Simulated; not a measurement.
# NbRe2 in the C11b ordering: electron–phonon coupling and resistivity, part 2 of 4

Aim: how strongly do electrons couple to phonons in NbRe2 in the C11b ordering, and what resistivity does that give?

DFT PBEsol, scalar-relativistic, plane waves, PAW.

So far. Step 2 (Relaxation): The largest force is now 0.0012 eV/Å and the largest stress component 0.035 GPa. The relaxed cell has a = 3.144, c = 9.417 Å (conventional setting).

The structure was built from a prototype and need not be the compound's stable phase.

**3. Tight relaxation**

Phonons are second derivatives about the minimum, so the remaining forces must be small: the thresholds are tightened.

File input.yaml:

```yaml
crystal:
  lattice:
    - [3.144195462, 0.0, 0.0]
    - [0.0, 3.144195462, 0.0]
    - [1.572097731, 1.572097731, 4.7082902115]
  atoms:
    - { symbol: Nb, position: [0.0, 0.0, 0.0] }
    - { symbol: Re, position: [0.6667818668, 0.6667818668, 0.6664362665] }
    - { symbol: Re, position: [0.3332181332, 0.3332181332, 0.3335637335] }
kpoints:
  mp_grid: { grid: [10, 10, 10] }
hamiltonian:
  xc: pbesol
scf:
  occupations: { method: methfessel_paxton, width: 0.2 }
output:
  forces: true
  stress: true
  eigenvalues: true
  write_density: true
  write_potential: true
  elf: true
  volumetric_format: npy
relax:
  adjacent_minimum: "off"
  f_tol: 0.001
  max_steps: 60
  cell: { stress_tol: 0.01 }
```

Launch:

```
> dft run input.yaml --threads 4 --pin off --max-ram 8192MiB --backend cpu --events-out ev --progress --plain --runs-dir out
```

Numbers of over 12 decimals in the logs are rounded to 6 here.

The log of the run:

```text
[the first part of the log is left out]
  E_paw        = -20079.561169  (= ΣΔE_a)
  E_vpaw       = -399.910980  (= ΣTr[D̂ρ^β])
  E_aug_tail   = -0.000131  (compensation charges beyond the density's cutoff)
  E_ewald      = -5149.262914
  E_core_change = 0.655232  (= ΣΔE_core)
  E_smearing   = -0.003774  (= −TS)
  E_closure    = 0.000000  (closes the sum)
  Σ components = -25969.985771   (vs F -25969.985771, Δ=0.00e0)
--- Forces (eV/Å), atoms counted from 1 ---
  atom   1  Nb    -0.00000000    -0.00000000     0.00000000
  atom   2  Re     0.00000000     0.00000000    -0.00080101
  atom   3  Re     0.00000000     0.00000000     0.00080101
  max |Σ_I F_I| component: 6.31e-30 eV/Å
--- Stress (GPa, compression-positive) ---
        0.001808       0.000000       0.000000
        0.000000       0.001808       0.000000
        0.000000       0.000000      -0.003091
  P = ⅓ Tr σ = 0.0002 GPa (0.002 kbar)
--- Band table (eV; the first three rows and the last of 102) ---
[...]
--- Relaxed structure (3 steps of the walk, 2 accepted, 1 SCFs on fresh bases) ---
[...]
cell:  # Å, volume = 46.5459 Å³
    - [3.144848, 0, 0.0]
    - [0, 3.144848, 0.0]
    - [1.572424, 1.572424, 4.706331]
  atoms:
    - { symbol: Nb, position: [0, 0, 0.0] }
    - { symbol: Re, position: [0.666718, 0.666718, 0.666565] }
    - { symbol: Re, position: [0.333282, 0.333282, 0.333435] }
```

Wall time 4.5 s (4 threads of Intel Xeon Platinum 8488C (Sapphire Rapids), shared host); peak memory 0.51 GiB.

Little changed from the start: no atom moved by 0.005 Å and no cell edge by 0.1 %.

Numbers from this step:

- pressure: 1.75e-4 GPa

Valence density in the ac plane of the conventional cell at fractional y = 0.000, with atoms of Nb and Re within 0.2 Å of it. It is the smooth field of the valence electrons, not physical close to the nuclei.

Values in e/Å³, 24 rows by 14 columns, each cell a mean:
```
4.9 4.9 3.6 1.8 0.7 0.3 0.3 0.2 0.3 0.4 0.9 2.3 4.2 4.9
2.6 2.3 1.5 0.8 0.4 0.3 0.3 0.3 0.3 0.3 0.5 1.0 1.8 2.4
0.5 0.5 0.4 0.3 0.3 0.3 0.3 0.3 0.3 0.3 0.3 0.3 0.4 0.5
0.2 0.2 0.3 0.3 0.3 0.3 0.3 0.3 0.3 0.3 0.3 0.3 0.3 0.2
0.3 0.3 0.3 0.3 0.3 0.3 0.3 0.3 0.3 0.3 0.3 0.3 0.3 0.3
1.1 1.0 0.7 0.5 0.4 0.3 0.3 0.3 0.3 0.3 0.4 0.5 0.8 1.0
5.0 4.4 2.9 1.4 0.6 0.3 0.3 0.3 0.3 0.4 0.7 1.7 3.4 4.6
6.7 6.7 5.0 2.4 0.9 0.4 0.3 0.3 0.3 0.5 1.2 3.1 5.8 6.8
6.6 6.3 4.4 2.1 0.8 0.4 0.3 0.3 0.3 0.5 1.1 2.7 5.2 6.4
2.9 2.5 1.6 0.9 0.5 0.3 0.3 0.3 0.3 0.4 0.6 1.1 1.9 2.7
0.6 0.6 0.5 0.4 0.3 0.3 0.3 0.3 0.3 0.3 0.3 0.4 0.5 0.6
0.3 0.3 0.3 0.3 0.3 0.3 0.2 0.2 0.2 0.3 0.3 0.3 0.3 0.3
0.4 0.4 0.3 0.3 0.3 0.3 0.2 0.2 0.2 0.3 0.3 0.3 0.3 0.4
1.2 1.1 0.8 0.5 0.4 0.3 0.3 0.3 0.3 0.3 0.4 0.6 0.9 1.1
4.9 4.3 2.8 1.3 0.6 0.4 0.3 0.3 0.3 0.4 0.8 1.7 3.3 4.5
6.8 6.7 5.0 2.4 0.9 0.4 0.3 0.3 0.3 0.5 1.2 3.1 5.8 6.8
6.5 6.2 4.3 2.1 0.8 0.4 0.3 0.3 0.3 0.5 1.0 2.6 5.1 6.3
3.1 2.7 1.7 0.9 0.5 0.3 0.3 0.3 0.3 0.4 0.6 1.1 2.1 2.8
0.5 0.5 0.4 0.4 0.3 0.3 0.3 0.3 0.3 0.3 0.3 0.4 0.5 0.5
0.3 0.3 0.3 0.3 0.3 0.3 0.3 0.3 0.3 0.3 0.3 0.3 0.3 0.3
0.3 0.3 0.3 0.3 0.3 0.3 0.3 0.3 0.3 0.3 0.3 0.3 0.3 0.3
1.1 0.9 0.7 0.4 0.3 0.3 0.3 0.3 0.3 0.3 0.4 0.5 0.8 1.0
4.0 3.6 2.4 1.2 0.5 0.3 0.3 0.3 0.3 0.4 0.7 1.5 2.9 3.8
4.7 5.1 4.1 2.1 0.8 0.3 0.2 0.2 0.3 0.4 1.1 2.7 4.7 5.0
```
Columns run along a (3.1 Å), rows up along c (9.4 Å), edges of the conventional cell, whose origin can differ from the input's. Atoms in or near the plane, at fractional coordinates: Nb at (0.00, 0.00), Re at (0.00, 0.33), Re at (0.00, 0.67).

Electrostatic potential energy in the ac plane of the conventional cell at fractional y = 0.000, with atoms of Nb and Re within 0.2 Å of it. With pseudopotentials it is smooth inside the atoms' cores, unlike the true potential.

Ten even steps from '0' (-57 eV) to '9' (24 eV), each cell a mean:
```
00257999987410
34678999998754
88899999999988
99999999999999
99999999999999
67899999999877
12468999997532
00247999986310
01247999987410
34679999998754
88999999999988
99999999999999
99999999999999
67889999999876
22468999998532
00147999986310
01257999987410
34578999998754
88999999999988
99999999999999
99999999999999
67889999999876
12468999998532
00147999986300
```
Columns run along a (3.1 Å; values clipped at the 3rd and 97th percentile), rows up along c (9.4 Å), edges of the conventional cell, whose origin can differ from the input's. Atoms in or near the plane, at fractional coordinates: Nb at (0.00, 0.00), Re at (0.00, 0.33), Re at (0.00, 0.67).

ELF in the ac plane of the conventional cell at fractional y = 0.000, with atoms of Nb and Re within 0.2 Å of it. It is the smooth field of the valence electrons, not physical close to the nuclei.

Ten even steps from '_' (0.15) to '@' (0.72), each cell a mean:
```
**%%@@##::__..::..__--%%@@##
%%##**--..::==++--::..==**%%
______..--==++**++==::..____
..::--==++++======++====::::
..::--========--========::..
::::::::::----------::::::::
%%%%##==....----::..::++%%%%
++##@@**....::--::__::##@@##
##%%@@++::::==++--..--##@@%%
****++----==++**++----==++**
....::--==============--::..
====++++++--::::::==++++++==
::--========--::--==++==--::
::::::--====++++++==--::::::
%%%%##==::--++**==::::++%%%%
++##@@**::..--==::..--##@@##
##%%@@++....::--::..::**@@%%
****++--::::------::::--++**
....::----==------==--::....
::::--==++==========++==--::
____..--==++++++++++==::..__
----::..::==++**++--....::--
@@@@%%++....--==::..::**@@@@
::**@@##::____..____==%%@@==
```
Columns run along a (3.1 Å), rows up along c (9.4 Å), edges of the conventional cell, whose origin can differ from the input's. Atoms in or near the plane, at fractional coordinates: Nb at (0.00, 0.00), Re at (0.00, 0.33), Re at (0.00, 0.67).

The largest force is now 8.0e-4 eV/Å and the largest stress component 0.0031 GPa, small enough for phonons.

**4. Phonons by linear response: q 2×2×2, k 6×6×6**

Before any scattering is computed, the phonons show whether the structure is a minimum.

File input.yaml:

```yaml
crystal:
  lattice:
    - [3.1448479948, 0.0, 0.0]
    - [0.0, 3.1448479948, 0.0]
    - [1.5724239974, 1.5724239974, 4.7063309372]
  atoms:
    - { symbol: Nb, position: [0.0, 0.0, 0.0] }
    - { symbol: Re, position: [0.6667176967, 0.6667176967, 0.6665646066] }
    - { symbol: Re, position: [0.3332823033, 0.3332823033, 0.3334353934] }
kpoints:
  mp_grid: { grid: [6, 6, 6] }
hamiltonian:
  xc: pbesol
scf:
  occupations: { method: methfessel_paxton, width: 0.2 }
output:
  eigenvalues: true
phonons:
  method: dfpt
  qmesh: [2, 2, 2]
  temperatures: { t_max: 1000, t_step: 50 }
  qpath:
    path:
      - [[0.0, 0.0, 0.0], [0.5, 0.5, 0.5], [0.5, 0.5, 0.75], [0.5, 0.0, 0.5], [0.0, 0.0, 0.0], [0.0, 0.0, 0.5], [0.44418584, 0.0, 0.72209292]]
      - [[0.55581416, 0.0, 0.27790708], [0.0, 0.0, 0.0]]
      - [[0.5, 0.5, 0.5], [0.55581416, 0.44418584, 0.5]]
      - [[0.44418584, 0.44418584, 0.94418584], [0.0, 0.0, 0.5]]
    npoints: 10
```

The log of the run:

```text
[...]
Crystal: 3 atoms, lattice volume = 46.546 Å³
Basis set: ecut = 420 eV, 915 PW (Γ), exchange–correlation on 72×72×72 points (8 copies of the dense FFT grid, shifted against one another)
Bands: 26, of which v1, the nominal top of the filled ones, is band 22 counted from 1 (21 counted from 0)
Symmetry: 16 space group operations
k-points: 30 of 216
[...]
SCF iter   1: F=—  HF=-25969.976467 eV  |F-HF|=—  |Δ(HF+E_count)|=         —  Δρ=5.20e-3  dr2=5.26e-3  ethr=1.77e-3  ⟨swp⟩=5.0  Hψ=2871  notcnv=0
[...]
SCF iter   8: F=-25969.976832 eV  HF=-25969.976832 eV  |F-HF|=1.09e-11  |Δ(HF+E_count)|=  2.18e-11  S|Δr|=    0.00e0  Δρ=7.12e-8  dr2=1.65e-12  ethr=1.00e-12  ⟨swp⟩=5.4  Hψ=3217  notcnv=0
SCF 1 converged in 8 iterations: F = -25969.976832 eV  dr2 = 1.65e-12
[...]
phonons: the bands overlap, so this run is a metal and interpolates without the dipole-dipole term. If the crystal is really an insulator or semiconductor, its LO-TO splitting is missing
NSCF: frozen V_eff on 30 k-points
[...]
DFPT response loops at q = (0, 0, 0) (fractional): preconditioner auto → Kerker (q_TF=auto, 2.693 Å⁻¹) (partly filled bands, converged f_vac=0.000); β = 1.00, the filter's whole step (`scf.mixing.beta` (0.50) is not read by the response loops under this deck's `scf.mixing.preconditioner`; to damp them name `kerker` or `kerker_dos`, under which they read `scf.mixing.beta`, and type it under 1.00, their step now; both keys bind the ground state too); Broyden in place of MSR1
[...]
SCF converged after 8 iterations
Stability not checked: this state was not tested for a lower state beside it, because cold or Methfessel-Paxton smearing, or corrected tetrahedra, fill the levels in a way that the test cannot read (fill_not_monotonic; see scf.lower_state_search)
Free energy (F): -25969.976832 eV
[...]
Internal energy: -25969.972934 eV  (E = F + TS)
E sigma→0 (E₀):  -25969.975858 eV
Entropy (-TS):   -0.003898 eV (-1.299 meV/atom)
Fermi energy:    22.672843 eV
[...]
--- Band table (eV; the first three rows and the last of 30) ---
  k-point 0: bands = [... 18 lower, 20.6249, 20.6482, 22.6035, 22.6035, 23.6525, 23.6525, 24.1130, 24.1623]
  k-point 1: bands = [... 18 lower, 20.5735, 20.7622, 22.0294, 22.0294, 23.6613, 23.8650, 24.1478, 24.5851]
  k-point 2: bands = [... 18 lower, 20.4687, 21.0703, 21.4935, 21.4935, 22.8679, 22.8699, 24.3146, 25.9565]
  k-point 29: bands = [... 18 lower, 19.7660, 21.7325, 22.8594, 23.8493, 24.0308, 24.2234, 24.2931, 25.8251]
--- Phonons (Γ-DFPT): 4 representative perturbations + reference (Σ response iterations 12) ---
  ASR residual: 8.701e-6 → 0.000e0 eV/Å²; symmetrization residual: 4.663e-6 eV/Å²
  ASR residual per site (eV/Å²): 8.70e-6 4.53e-6 4.53e-6
  Γ frequencies (cm⁻¹): 0.00 0.00 0.00 113.64 113.64 160.75 189.11 189.11 251.46
--- Phonons (arbitrary-q DFPT): 4 irreducible q on the 2×2×2 mesh ---
  q = [0.0000, 0.0000, 0.0000] (star 1, of the zone-centre solve; hermiticity 5.39e-7, symmetrization 7.65e-14): -0.00 -0.00 -0.00 113.64 113.64 160.75 189.11 189.11 251.46
  q = [0.0000, 0.0000, -0.5000] (star 1, 4 solved perturbations in 152 linear systems a pass and spin channel, the states on 46 of 216 k-point pairs; hermiticity 8.50e-5, symmetrization 1.22e-4): -51.39 -51.39 86.07 86.07 109.19 127.53 127.53 131.19 190.83
  q = [0.0000, -0.5000, 0.0000] (star 4, 6 solved perturbations on 68 of 216 k-point pairs; hermiticity 9.07e-7, symmetrization 1.28e-14): 79.91 80.05 89.93 104.66 124.35 155.99 172.38 223.14 272.76
[...]
sum rule: each row above includes the acoustic sum rule's correction from the zone centre's row sums; it moved no ω² by more than (0.16 cm⁻¹)²
  mesh force constants: q→R imaginary residual 2.09e-17; ASR residual 8.701e-6 → 0.000e0 eV/Å²; symmetrization residual 5.329e-15 eV/Å²
  interpolated dispersion: 94 rows × 9 modes
  density of states and harmonic sums: on the 22×22×14 q-mesh, interpolated from the force constants of a 2×2×2 supercell (no non-analytic term)
  largest difference from the sums on the solved wave vectors: F 1.20e-1 eV, S 1.73e-4 and C_V 5.25e-5 eV/K
  zero-point energy: 0.079559 eV/cell   skipped modes (ω ≤ 0): 38, of them read as no rigid motion or as one in doubt: 35 (1.564e-2 modes/cell left out, lowest -51.39 cm⁻¹)   left out of the sums: 1.79e-3 of the cell's modes: C_V's classical limit lies that fraction below 3 k_B per atom; for a crystal, a wire or a layer, F and S can be off by more, and a phonons.interpolated_qmesh denser along its periods is the remedy for the sampling
```

It took 22 s on 4 threads; peak memory 0.71 GiB; 82 s of CPU time.

The column dr2 measures how far the density is from self-consistency, as an energy; F and HF (Harris–Foulkes) agree once it is small.

This step gave:

- share of imaginary modes in the plain interpolation between solved wavevectors: 0.0019
- highest frequency, solved or plainly interpolated: 273.3 cm⁻¹

Solved on the 2×2×2 mesh alone; all other wavevectors are interpolated. Phonon branches along the path, in cm⁻¹:

```
     point  branch 1  branch 2  branch 3  branch 4  branch 5  branch 6  branch 7  branch 8  branch 9
         Γ         0         0         0       114       114       161       189       189       252
   halfway        72        90       100       113       137       156       228       228       229
         X        62        99       121       134       135       161       206       256       258
   halfway        74       101       114       126       141       158       207       256       258
         P        91       106       106       111       151       151       209       257       257
   halfway        91        91       116       116       125       141       217       221       265
         N        80        80        90       105       124       156       172       223       273
   halfway        67        90       101       104       111       146       172       229       238
         Γ         0         0         0       114       114       161       189       189       252
   halfway        41        41        72        72        76       139       167       167       228
         M       -51       -51        86        86       109       128       128       131       191
   halfway        60        75        77        84       113       127       136       199       200
         S        70        86        91       105       111       156       169       218       268
jump to S0        70        86        91       105       111       156       169       218       268
   halfway        74        98       103       107       112       150       175       237       244
         Γ         0         0         0       114       114       161       189       189       252
 jump to X        62        99       121       134       135       161       206       256       258
   halfway        63        99       120       134       135       159       206       256       258
         R        67        99       119       133       134       155       207       254       256
 jump to G        67        99       119       133       134       155       207       254       256
   halfway        73        84        98       102       109       126       197       202       205
         M       -51       -51        86        86       109       128       128       131       191
```

The phonon branches as a text plot (rows in cm⁻¹; labels by their first letter):

```
    266 |              *******                ****
    253 |***    *******       **  ***        *    *  ****
    239 |   ** *       **       **   *            ***    **
    226 |     **         ********     *        *** *      **
    212 |   **  **********       *     *    ***     *  ******
    199 | **              *       **    * ***        **     ****
    185 |**                      *****   * *       ****      *  *
    171 |                  ******     *        ****          **
    158 |***  *******      ***    ****    *  ****** *****     **
    144 |   ** **** *******   ****    ** *  **     *           **
    131 |    **   **    *   *          ******          ******   *
    117 |******************* **** ***    ****** ************ ****
    104 |  ** ********** **********  * ***   ********  ** ***   *
     90 |    ***     ************        ***********     *** ****
     77 |  ** ***   *      ***** *    * * **** **   *      *****
     63 |    *   ***            **     *   * **    *** **    **
     50 |  **                    **  *     *        **
     36 | **                          *   *          **       **
     23 | *                       ** * *              *
      9 |                          **     *
     -4 |*
    -18 |                                                      *
    -31 |
    -45 |                               **                      *
         Γ         X P      N       Γ   M     S|S    Γ|R|G      M
```

Lowest modes at the softest wavevector of the mesh. Modes at q = (0.000, 0.000, 0.500), with each element's share of the kinetic energy (negative means imaginary):

```
mode  frequency (cm⁻¹)  Nb %  Re %
   1             -51.4    12    88
   2             -51.4    12    88
   3              86.1     0   100
   4              86.1     0   100
   5             109.2    20    80
   6             127.5    88    12
```

Displacements in mode 1 (-51.4 cm⁻¹), the largest set to 1, in the home cell (x, y, z of the real part, then of the imaginary part):
```
Nb1 -0.04 -0.75  0.00 -0.06  0.00  0.00
Re2 -0.05 -1.00  0.00 -0.08  0.00  0.00
Re3  0.05  1.00  0.00  0.08  0.00  0.00
```

Displacements in mode 4 (86.1 cm⁻¹), the largest set to 1, in the home cell (x, y, z of the real part, then of the imaginary part):
```
Nb1  0.00  0.00  0.00  0.00  0.00  0.00
Re2 -1.00  0.31  0.00 -0.06 -0.21  0.00
Re3 -1.00  0.31  0.00 -0.06 -0.21  0.00
```

Among the solved wavevectors the lowest mode, translations apart, is -51.4 cm⁻¹, imaginary.

(Part 2 of 4 ends here.)

[Logs are printed without paths, hosts, clocks, repeated set-up lines and the standing remarks that a program may print on its own settings, such as how far it seeks lower states.]

[Hosts, paths, dates, database ids (printed as entryN), source tags and the programs' standing remarks are cut or masked in the printed files.]
